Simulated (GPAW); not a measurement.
# 1T-CrSe2 monolayer: simulated STM images

What would a tunnelling microscope show on 1T-CrSe2 monolayer?

Program: GPAW 26.7.0. Level of theory: GPAW, PAW setups; layer in a repeated cell with vacuum, relaxation of atoms and in-plane cell, in the first sound run; inputs show where later runs differ. Results are calculated unless marked as measured.

## (1) The structure

The cell holds 3 atoms: 2 Se and 1 Cr. Its edges and angles: a = 3.210 Å, b = 3.210 Å, c = 19.269 Å, α = 90.0°, β = 90.0°, γ = 120.0°. Vacuum lies along c.

Coordinates:

```cif
data_structure
_symmetry_space_group_name_H-M 'P 1'
_symmetry_Int_Tables_number 1
_cell_length_a 3.2100
_cell_length_b 3.2100
_cell_length_c 19.2687
_cell_angle_alpha 90.000
_cell_angle_beta 90.000
_cell_angle_gamma 120.000
_cell_volume 171.95
loop_
_atom_site_label
_atom_site_type_symbol
_atom_site_fract_x
_atom_site_fract_y
_atom_site_fract_z
_atom_site_occupancy
Se1 Se 0.66667 0.33333 0.41518 1
Cr2 Cr 0.00000 0.00000 0.50000 1
Se3 Se 0.33333 0.66667 0.58482 1
```

## (2) Relaxation

The atoms are relaxed first, since the surface dipole, and with it the work function, follows the positions of the outer layers.

Input file run.py:

```python
import json
import numpy as np
from ase import Atoms
from ase.filters import FrechetCellFilter
from ase.optimize import BFGS
from gpaw import GPAW, PW

slab = Atoms(
    ['Se', 'Cr', 'Se'],
    positions=[
        [1.60500, 0.92665, 8.00000],
        [0.00000, 0.00000, 9.63436],
        [-0.00000, 1.85329, 11.26873]],
    cell=[[3.21, 0.0, 0.0], [-1.605, 2.77994, 0.0], [0.0, 0.0, 19.2687]],
    pbc=[True, True, True],
    magmoms=[0.0, 3.0, 0.0])

slab.calc = GPAW(mode=PW(600), xc='PBE', kpts={'size': (12, 12, 1), 'gamma': True},
                 occupations={'name': 'fermi-dirac', 'width': 0.05}, nbands='160%',
                 convergence={'density': 1e-05}, maxiter=200,
                 symmetry={'tolerance': 1e-3}, txt='slab.txt')
result = {}
# The in-plane cell is free; stress needs a cell that repeats along all three vectors
path = []
opt = BFGS(FrechetCellFilter(slab, mask=[1, 1, 0, 0, 0, 1]), maxstep=0.2)
opt.attach(lambda: path.append((slab.get_potential_energy(), slab.positions.tolist(), slab.get_forces().tolist())))
result['relaxed'] = bool(opt.run(fmax=0.02, steps=45))
result['path'] = path
result['cell'] = slab.cell.tolist()
print('in-plane lattice', slab.cell.cellpar().round(4)[[0, 1, 5]])
energy = slab.get_potential_energy()
fermi = slab.calc.get_fermi_level()
v = slab.calc.get_electrostatic_potential().mean((0, 1)) - fermi
n = slab.calc.get_pseudo_density().mean((0, 1))
L = slab.cell[2, 2]
z = np.arange(len(v)) * L / len(v)
low, high = slab.positions[:, 2].min(), slab.positions[:, 2].max()
below, above = np.interp([low - 5.8, high + 5.8], z, v)
slopes = [np.interp(x, z, np.gradient(v, z)) for x in (low - 5.8, high + 5.8)]
eps = np.array([[slab.calc.get_eigenvalues(k, s) for k in range(len(slab.calc.get_ibz_k_points()))]
                for s in range(slab.calc.get_number_of_spins())]) - fermi
top, bottom = eps[eps < 0].max(), eps[eps > 0].min()
dipole = slab.get_dipole_moment()[2]
print(f'energy {energy:.4f} eV, Fermi level {fermi:.4f} eV, dipole {dipole:.5f} e A')
print(f'potential 5.8 A off the faces, from the Fermi level: lower {below:.4f} eV, upper {above:.4f} eV')
print(f'slope of the potential there: lower {slopes[0]:.5f}, upper {slopes[1]:.5f} eV/A')
print(f'nearest levels on the mesh: {top:.4f} and {bottom:.4f} eV')
print('magnetic moment', round(slab.get_magnetic_moment(), 3))
result.update(energy=energy, fermi=fermi, dipole=dipole, below=below, above=above, slopes=slopes, edges=[top, bottom],
              z=z.tolist(), v=v.tolist(), n=n.tolist(), positions=slab.positions.tolist(),
              forces=slab.get_forces(apply_constraint=False).tolist(), moments=slab.get_magnetic_moments().tolist())
json.dump(result, open('result.json', 'w'))
```

Launch:

```
$ OMP_NUM_THREADS=1 OPENBLAS_NUM_THREADS=1 python run.py
```

The log of the run:

```text
Step          Energy          fmax
BFGS:    0      -17.503067        1.044798
BFGS:    1      -17.533725        0.934067
BFGS:    2      -17.686934        0.632242
BFGS:    3      -17.700041        0.601320
BFGS:    4      -17.748520        0.247877
BFGS:    5      -17.755537        0.082355
BFGS:    6      -17.756047        0.006848
in-plane lattice [  3.4506   3.4506 120.    ]
energy -17.7457 eV, Fermi level -1.9403 eV, dipole 0.00052 e A
potential 5.8 A off the faces, from the Fermi level: lower 5.5571 eV, upper 5.5560 eV
slope of the potential there: lower 0.00021, upper 0.00029 eV/A
nearest levels on the mesh: -0.0055 and 0.0034 eV
magnetic moment 2.162
```

It took 9.2 min on 1 thread of Arm Neoverse V1, shared host; peak memory 0.44 GiB.

Numbers from this step:

| Item | Value |
| --- | --- |
| dipole along the normal | 5.21e-4 e·Å |
| levels nearest the Fermi level on the mesh | -0.005548, 0.003428 eV from the Fermi level |
| site moments | -0.1379, 2.402, -0.1379 μB |
| sum of the site moments | 2.127 μB |

The electrostatic potential energy of an electron (without an applied field's), less the Fermi level, planar mean by z:

z (Å), electrostatic potential energy of an electron (without an applied field's), less the Fermi level, planar mean (eV) and a bar from the least value:
```
      0.0        5.6 ##############################
      0.5        5.6 ##############################
      1.0        5.6 ##############################
      1.5        5.6 ##############################
      2.0        5.6 ##############################
      2.5        5.6 ##############################
      3.0        5.6 ##############################
      3.5        5.6 ##############################
      4.0        5.6 ##############################
      4.5        5.6 ##############################
      5.0        5.6 ##############################
      5.5        5.5 ##############################
      6.0        5.5 ##############################
      6.5        5.2 #############################
      7.0        3.9 ############################
      7.5       -1.7 ####################
      8.0      -16.3 #
      8.5      -10.6 ########
      9.0       -4.6 ################
      9.5      -10.8 ########
     10.0       -7.5 ############
     10.5       -5.2 ################
     11.0      -16.9 
     11.5       -8.9 ###########
     12.0        1.8 #########################
     12.5        4.7 #############################
     13.0        5.4 ##############################
     13.5        5.5 ##############################
     14.0        5.5 ##############################
     14.5        5.6 ##############################
     15.0        5.6 ##############################
     15.5        5.6 ##############################
     16.0        5.6 ##############################
     16.5        5.6 ##############################
     17.0        5.6 ##############################
     17.5        5.6 ##############################
     18.0        5.6 ##############################
     18.5        5.6 ##############################
     19.0        5.6 ##############################
```

The pseudo valence density, planar mean oscillates, so the rows of the table below give means over windows of 0.95 Å about each position, cut where the curve ends. Its maxima inside the range that stand out by 2 % of the span (Å: e/Å³): 7.74: 0.355, 8.60: 0.425, 9.63: 0.488, 10.67: 0.425, 11.53: 0.355. Its minima: 8.09: 0.202, 9.12: 0.364, 10.15: 0.364, 11.18: 0.202.

The pseudo valence density, planar mean by z; means over each step:

| z (Å) | pseudo valence density, planar mean (e/Å³) |
| --- | --- |
| 4.27 | 3.7e-5 |
| 5.22 | 5.8e-4 |
| 6.17 | 0.0101 |
| 7.12 | 0.139 |
| 8.07 | 0.305 |
| 9.02 | 0.398 |
| 9.97 | 0.416 |
| 10.92 | 0.327 |
| 11.87 | 0.219 |
| 12.82 | 0.0226 |
| 13.77 | 0.00130 |
| 14.72 | 7.9e-5 |
| 15.67 | 5.2e-6 |

Site moment by atom:

| atom | site moment (μB) |
| --- | --- |
| Se1 | -0.14 |
| Cr2 | 2.40 |
| Se3 | -0.14 |

The relaxation lowered the energy of the cell by 0.254 eV (energies extrapolated to zero smearing; the optimiser's log prints free energies). The largest force left on a free atom is 0.0031 eV/Å.

## (3) The slab's potential

The work function is the vacuum plateau of the electrostatic potential less the Fermi level; a dipole layer lets the two faces have plateaus of their own.

This step: GPAW, PAW setups; slab in vacuum (GPAW 26.7.0).

The cell differs from the one that the last finished run ended in (c 19.269 → 18.993 Å).

Input file run.py:

```python
import json
import numpy as np
from ase import Atoms
from ase.dft.stm import STM
from gpaw import GPAW, PW

slab = Atoms(
    ['Se', 'Cr', 'Se'],
    positions=[
        [1.72529, 0.99610, 8.00000],
        [-0.00000, -0.00000, 9.49638],
        [-0.00000, 1.99219, 10.99277]],
    cell=[[3.45058, -0.0, 0.0], [-1.72529, 2.98829, 0.0], [0.0, 0.0, 18.9928]],
    pbc=[True, True, False],
    magmoms=[0.0, 3.0, 0.0])

slab.calc = GPAW(mode=PW(400), xc='PBE', kpts={'size': (12, 12, 1), 'gamma': True},
                 occupations={'name': 'fermi-dirac', 'width': 0.05}, nbands='160%',
                 convergence={'density': 1e-05}, maxiter=200,
                 poissonsolver={'dipolelayer': 'xy'},
                 symmetry={'tolerance': 1e-3}, txt='slab.txt')
result = {}
energy = slab.get_potential_energy()
fermi = slab.calc.get_fermi_level()
v = slab.calc.get_electrostatic_potential().mean((0, 1)) - fermi
n = slab.calc.get_pseudo_density().mean((0, 1))
L = slab.cell[2, 2]
z = np.arange(len(v)) * L / len(v)
low, high = slab.positions[:, 2].min(), slab.positions[:, 2].max()
below, above = np.interp([low - 5.8, high + 5.8], z, v)
slopes = [np.interp(x, z, np.gradient(v, z)) for x in (low - 5.8, high + 5.8)]
eps = np.array([[slab.calc.get_eigenvalues(k, s) for k in range(len(slab.calc.get_ibz_k_points()))]
                for s in range(slab.calc.get_number_of_spins())]) - fermi
top, bottom = eps[eps < 0].max(), eps[eps > 0].min()
dipole = slab.get_dipole_moment()[2]
print(f'energy {energy:.4f} eV, Fermi level {fermi:.4f} eV, dipole {dipole:.5f} e A')
print(f'potential 5.8 A off the faces, from the Fermi level: lower {below:.4f} eV, upper {above:.4f} eV')
print(f'slope of the potential there: lower {slopes[0]:.5f}, upper {slopes[1]:.5f} eV/A')
print(f'nearest levels on the mesh: {top:.4f} and {bottom:.4f} eV')
print('magnetic moment', round(slab.get_magnetic_moment(), 3))
result.update(energy=energy, fermi=fermi, dipole=dipole, below=below, above=above, slopes=slopes, edges=[top, bottom],
              z=z.tolist(), v=v.tolist(), n=n.tolist(), positions=slab.positions.tolist(),
              forces=slab.get_forces(apply_constraint=False).tolist(), moments=slab.get_magnetic_moments().tolist())

# Images need the states of the whole zone, up to time reversal
slab.calc = slab.calc.fixed_density(symmetry={'point_group': False}, txt='states.txt', nbands='280%',
                                    convergence={'bands': 'CBM+2.3'})
stm = STM(slab)
result['stm'] = []
for bias in [-1.5, 2.0]:
    height = high + 4.0
    current = stm.get_averaged_current(bias, height)
    x, y, h = stm.scan(bias, current)
    i, f = divmod(height / L * stm.ldos.shape[2], 1)
    I = abs((1 - f) * stm.ldos[:, :, int(i)] + f * stm.ldos[:, :, int(i) + 1])
    print(f'bias {bias} V: mean current at 4.0 A {current:.4e}, corrugation {np.ptp(h):.4f} A')
    result['stm'].append(dict(bias=bias, current=current, h=(h - high).tolist(), I=I.tolist()))
json.dump(result, open('result.json', 'w'))
```

The log of the run:

```text
energy -17.6930 eV, Fermi level -1.8869 eV, dipole -0.00008 e A
potential 5.8 A off the faces, from the Fermi level: lower 5.5533 eV, upper 5.5589 eV
slope of the potential there: lower -0.00006, upper 0.00006 eV/A
nearest levels on the mesh: -0.0074 and 0.0041 eV
magnetic moment 2.161
bias -1.5 V: mean current at 4.0 A 1.1822e-05, corrugation 0.1772 A
bias 2.0 V: mean current at 4.0 A 1.7943e-05, corrugation 0.0805 A
```

Elapsed: 4.1 min, on 1 thread; peak memory 0.57 GiB.

This step gave:

| Property | Result |
| --- | --- |
| dipole along the normal | -7.53e-5 e·Å |
| levels nearest the Fermi level on the mesh | -0.007403, 0.004127 eV from the Fermi level |
| upper work function | 5.559 eV |
| lower work function | 5.553 eV |
| site moments | -0.1379, 2.400, -0.1379 μB |
| corrugation -1.5 | 0.1772 Å |
| corrugation 2 | 0.08051 Å |
| sum of the site moments | 2.124 μB |

Electrostatic potential energy of an electron (without an applied field's), less the Fermi level, planar mean against z:

| z (Å) | electrostatic potential energy of an electron (without an applied field's), less the Fermi level, planar mean (eV) |
| --- | --- |
| 0.0 | 5.56 |
| 0.5 | 5.55 |
| 1.0 | 5.55 |
| 1.5 | 5.55 |
| 2.0 | 5.55 |
| 2.5 | 5.55 |
| 3.0 | 5.55 |
| 3.5 | 5.55 |
| 4.0 | 5.55 |
| 4.5 | 5.55 |
| 5.0 | 5.55 |
| 5.5 | 5.52 |
| 6.0 | 5.43 |
| 6.5 | 4.98 |
| 7.0 | 3.00 |
| 7.5 | -4.93 |
| 8.0 | -18.0 |
| 8.5 | -7.28 |
| 9.0 | -5.73 |
| 9.5 | -11.5 |
| 10.0 | -5.64 |
| 10.5 | -7.43 |
| 11.0 | -18.0 |
| 11.5 | -4.71 |
| 12.0 | 3.06 |
| 12.5 | 5.00 |
| 13.0 | 5.43 |
| 13.5 | 5.53 |
| 14.0 | 5.55 |
| 14.5 | 5.56 |
| 15.0 | 5.56 |
| 15.5 | 5.56 |
| 16.0 | 5.56 |
| 16.5 | 5.56 |
| 17.0 | 5.56 |
| 17.5 | 5.56 |
| 18.0 | 5.56 |
| 18.5 | 5.56 |

The pseudo valence density, planar mean oscillates, so the rows of the table below give means over windows of 1 Å about each position, cut where the curve ends. Its maxima inside the range that stand out by 2 % of the span (Å: e/Å³): 7.6: 0.355, 8.4: 0.426, 9.5: 0.488, 10.6: 0.426, 11.4: 0.355. Its minima: 8.0: 0.201, 8.9: 0.367, 10.1: 0.367, 11.0: 0.201.

The pseudo valence density, planar mean by z; means over each step:

| z (Å) | pseudo valence density, planar mean (e/Å³) |
| --- | --- |
| 4 | 2.6e-5 |
| 5 | 4.7e-4 |
| 6 | 0.00945 |
| 7 | 0.146 |
| 8 | 0.312 |
| 9 | 0.407 |
| 10 | 0.407 |
| 11 | 0.311 |
| 12 | 0.144 |
| 13 | 0.00929 |
| 14 | 4.5e-4 |
| 15 | 2.5e-5 |

Tip height over the top atom over a1 and a2. Sample bias -1.5 V, constant current at the mean current 4.0 Å over the top atom.

Ten even steps from '_' (3.93 Å) to '@' (4.11 Å):
```
__..::--==++********++==--::..__
..::--==**####%%####**==--::..__
::--==**##%%@@@@%%##**==--::....
::==**##%%@@@@@@%%##**==::::..::
--++##%%@@@@@@@@%%##++--::::::::
==**##@@@@@@@@@@##**==--::::::--
++**%%@@@@@@@@%%**++--::::::::--
++**##%%%%%%##**++--::::..::::--
++**########**++--::........::--
==++******++==--::..........::--
--========----::::........::::--
::------::::::::..........::::::
::::::::::::::::::....::::::::::
..........::::::::::::::::::....
______..::::------------::::..__
____..::::--==++++++==--::::..__
```
Columns: a1 from 0 to 0.938; rows upwards: a2 from 0 to 0.938.

Local density of states summed over the bias window over a1 and a2. Sample bias -1.5 V, constant height 4.0 Å over the top atom.

Ten even steps from '0' (0.98 × 1e-5 arbitrary) to '9' (1.53 × 1e-5 arbitrary):
```
0012455665542100
0124567776542100
1246788887642100
2457899987542111
3568999986532112
4578999875421112
4678998764321123
4678887643211123
4567765432111123
4556554321000123
3444432211001122
2222221111011112
1111111111111111
0000111222221110
0000122333322100
0001234444432100
```
Columns: a1 from 0 to 0.938; rows upwards: a2 from 0 to 0.938.

Tip height over the top atom over a1 and a2. Sample bias 2 V, constant current at the mean current 4.0 Å over the top atom.

Ten even steps from '0' (3.953 Å) to '9' (4.034 Å):
```
0024567777654200
1246777777764211
3467888888764322
4578999998754444
5678999987655445
6778999877655555
7778998777665566
7778987777666667
7778877776655667
6677766666545666
5566555665445665
4444455565556555
3223445566665544
1012445666665442
0012455677655421
0013456777654310
```
Columns: a1 from 0 to 0.938; rows upwards: a2 from 0 to 0.938.

Local density of states summed over the bias window over a1 and a2. Sample bias 2 V, constant height 4.0 Å over the top atom.

Ten even steps from '0' (1.61 × 1e-5 arbitrary) to '9' (1.91 × 1e-5 arbitrary):
```
0024677777764200
1246787778764211
3468888888864333
4678999998764444
6788999988765555
6778999877665556
7778998777666666
7778987777666667
7788887777666677
6778776666555666
6666666666556666
4444455666566655
3223455666666554
1013455667665543
0013456677665431
0013466777664310
```
Columns: a1 from 0 to 0.938; rows upwards: a2 from 0 to 0.938.

The potential is flat to 5.8e-5 eV/Å where it is read, so the vacuum is wide enough.

## (4) A changed run

One more run, with changed settings.

Changes to run.py since step 3:

```diff
@@ -3,4 +3,3 @@
 from ase import Atoms
-from ase.dft.stm import STM
-from gpaw import GPAW, PW
+from gpaw import GPAW
 
@@ -16,5 +15,5 @@
 
-slab.calc = GPAW(mode=PW(400), xc='PBE', kpts={'size': (12, 12, 1), 'gamma': True},
+slab.calc = GPAW(mode='fd', h=0.4, xc='PBE', kpts={'size': (12, 12, 1), 'gamma': True},
                  occupations={'name': 'fermi-dirac', 'width': 0.05}, nbands='160%',
-                 convergence={'density': 1e-05}, maxiter=200,
+                 convergence={'density': 1e-05}, maxiter=100,
                  poissonsolver={'dipolelayer': 'xy'},
@@ -43,16 +42,2 @@
               forces=slab.get_forces(apply_constraint=False).tolist(), moments=slab.get_magnetic_moments().tolist())
-
-# Images need the states of the whole zone, up to time reversal
-slab.calc = slab.calc.fixed_density(symmetry={'point_group': False}, txt='states.txt', nbands='280%',
-                                    convergence={'bands': 'CBM+2.3'})
-stm = STM(slab)
-result['stm'] = []
-for bias in [-1.5, 2.0]:
-    height = high + 4.0
-    current = stm.get_averaged_current(bias, height)
-    x, y, h = stm.scan(bias, current)
-    i, f = divmod(height / L * stm.ldos.shape[2], 1)
-    I = abs((1 - f) * stm.ldos[:, :, int(i)] + f * stm.ldos[:, :, int(i) + 1])
-    print(f'bias {bias} V: mean current at 4.0 A {current:.4e}, corrugation {np.ptp(h):.4f} A')
-    result['stm'].append(dict(bias=bias, current=current, h=(h - high).tolist(), I=I.tolist()))
 json.dump(result, open('result.json', 'w'))
```

The log of the run:

```text
energy -131.7929 eV, Fermi level -5.1609 eV, dipole -0.00053 e A
potential 5.8 A off the faces, from the Fermi level: lower 5.1563 eV, upper 5.1656 eV
slope of the potential there: lower -0.00001, upper 0.00001 eV/A
nearest levels on the mesh: -0.0044 and 0.0023 eV
magnetic moment 0.0
```

Elapsed: 50 s, on 1 thread; peak memory 0.16 GiB.

The run finished. A setting was moved off its sound value on purpose, so it serves as a test and not as the result.

The fault put into the input: a grid far too coarse (mode = "fd" and h = 0.4).

The two runs compared:

| quantity | this run | sound run | difference |
| --- | --- | --- | --- |
| upper work function (eV) | 5.1656 | 5.5589 | -0.393 |
| lower work function (eV) | 5.1563 | 5.5533 | -0.397 |
| sum of the site moments (μB) | 1.605e-5 | 2.1243 | -2.12 |

One result that differs is the sum of the site moments, 1.6e-5 μB against 2.12 μB.

## (5) What came out

```
work function, upper and lower face : 5.559 and 5.553 eV
dipole along the normal             : -7.5e-5 e Å, near the numerical noise
corrugation at -1.5 V               : 0.177 Å
corrugation at 2 V                  : 0.0805 Å
```

In words: The corrugation at constant current is largest at -1.5 V, where the tip height varies by 0.18 Å over the cell. Negative sample bias images filled states, positive bias empty ones. The images are of Tersoff-Hamann type: an s-wave tip, no tip-sample forces, heights closer than in a microscope. The starting lattice was a guess from atomic radii; the relaxation moved it by 7 %. One magnetic start was tried; another order may lie lower. The layer's cell and atoms come from the relaxation; spin-orbit coupling and temperature are left out.

[Logs are printed without paths, hosts, clocks, repeated set-up lines and the standing remarks that a program may print on its own settings, such as how far it seeks lower states.]

[Hosts, paths, dates, database ids (printed as entryN), source tags and the programs' standing remarks are cut or masked in the printed files.]
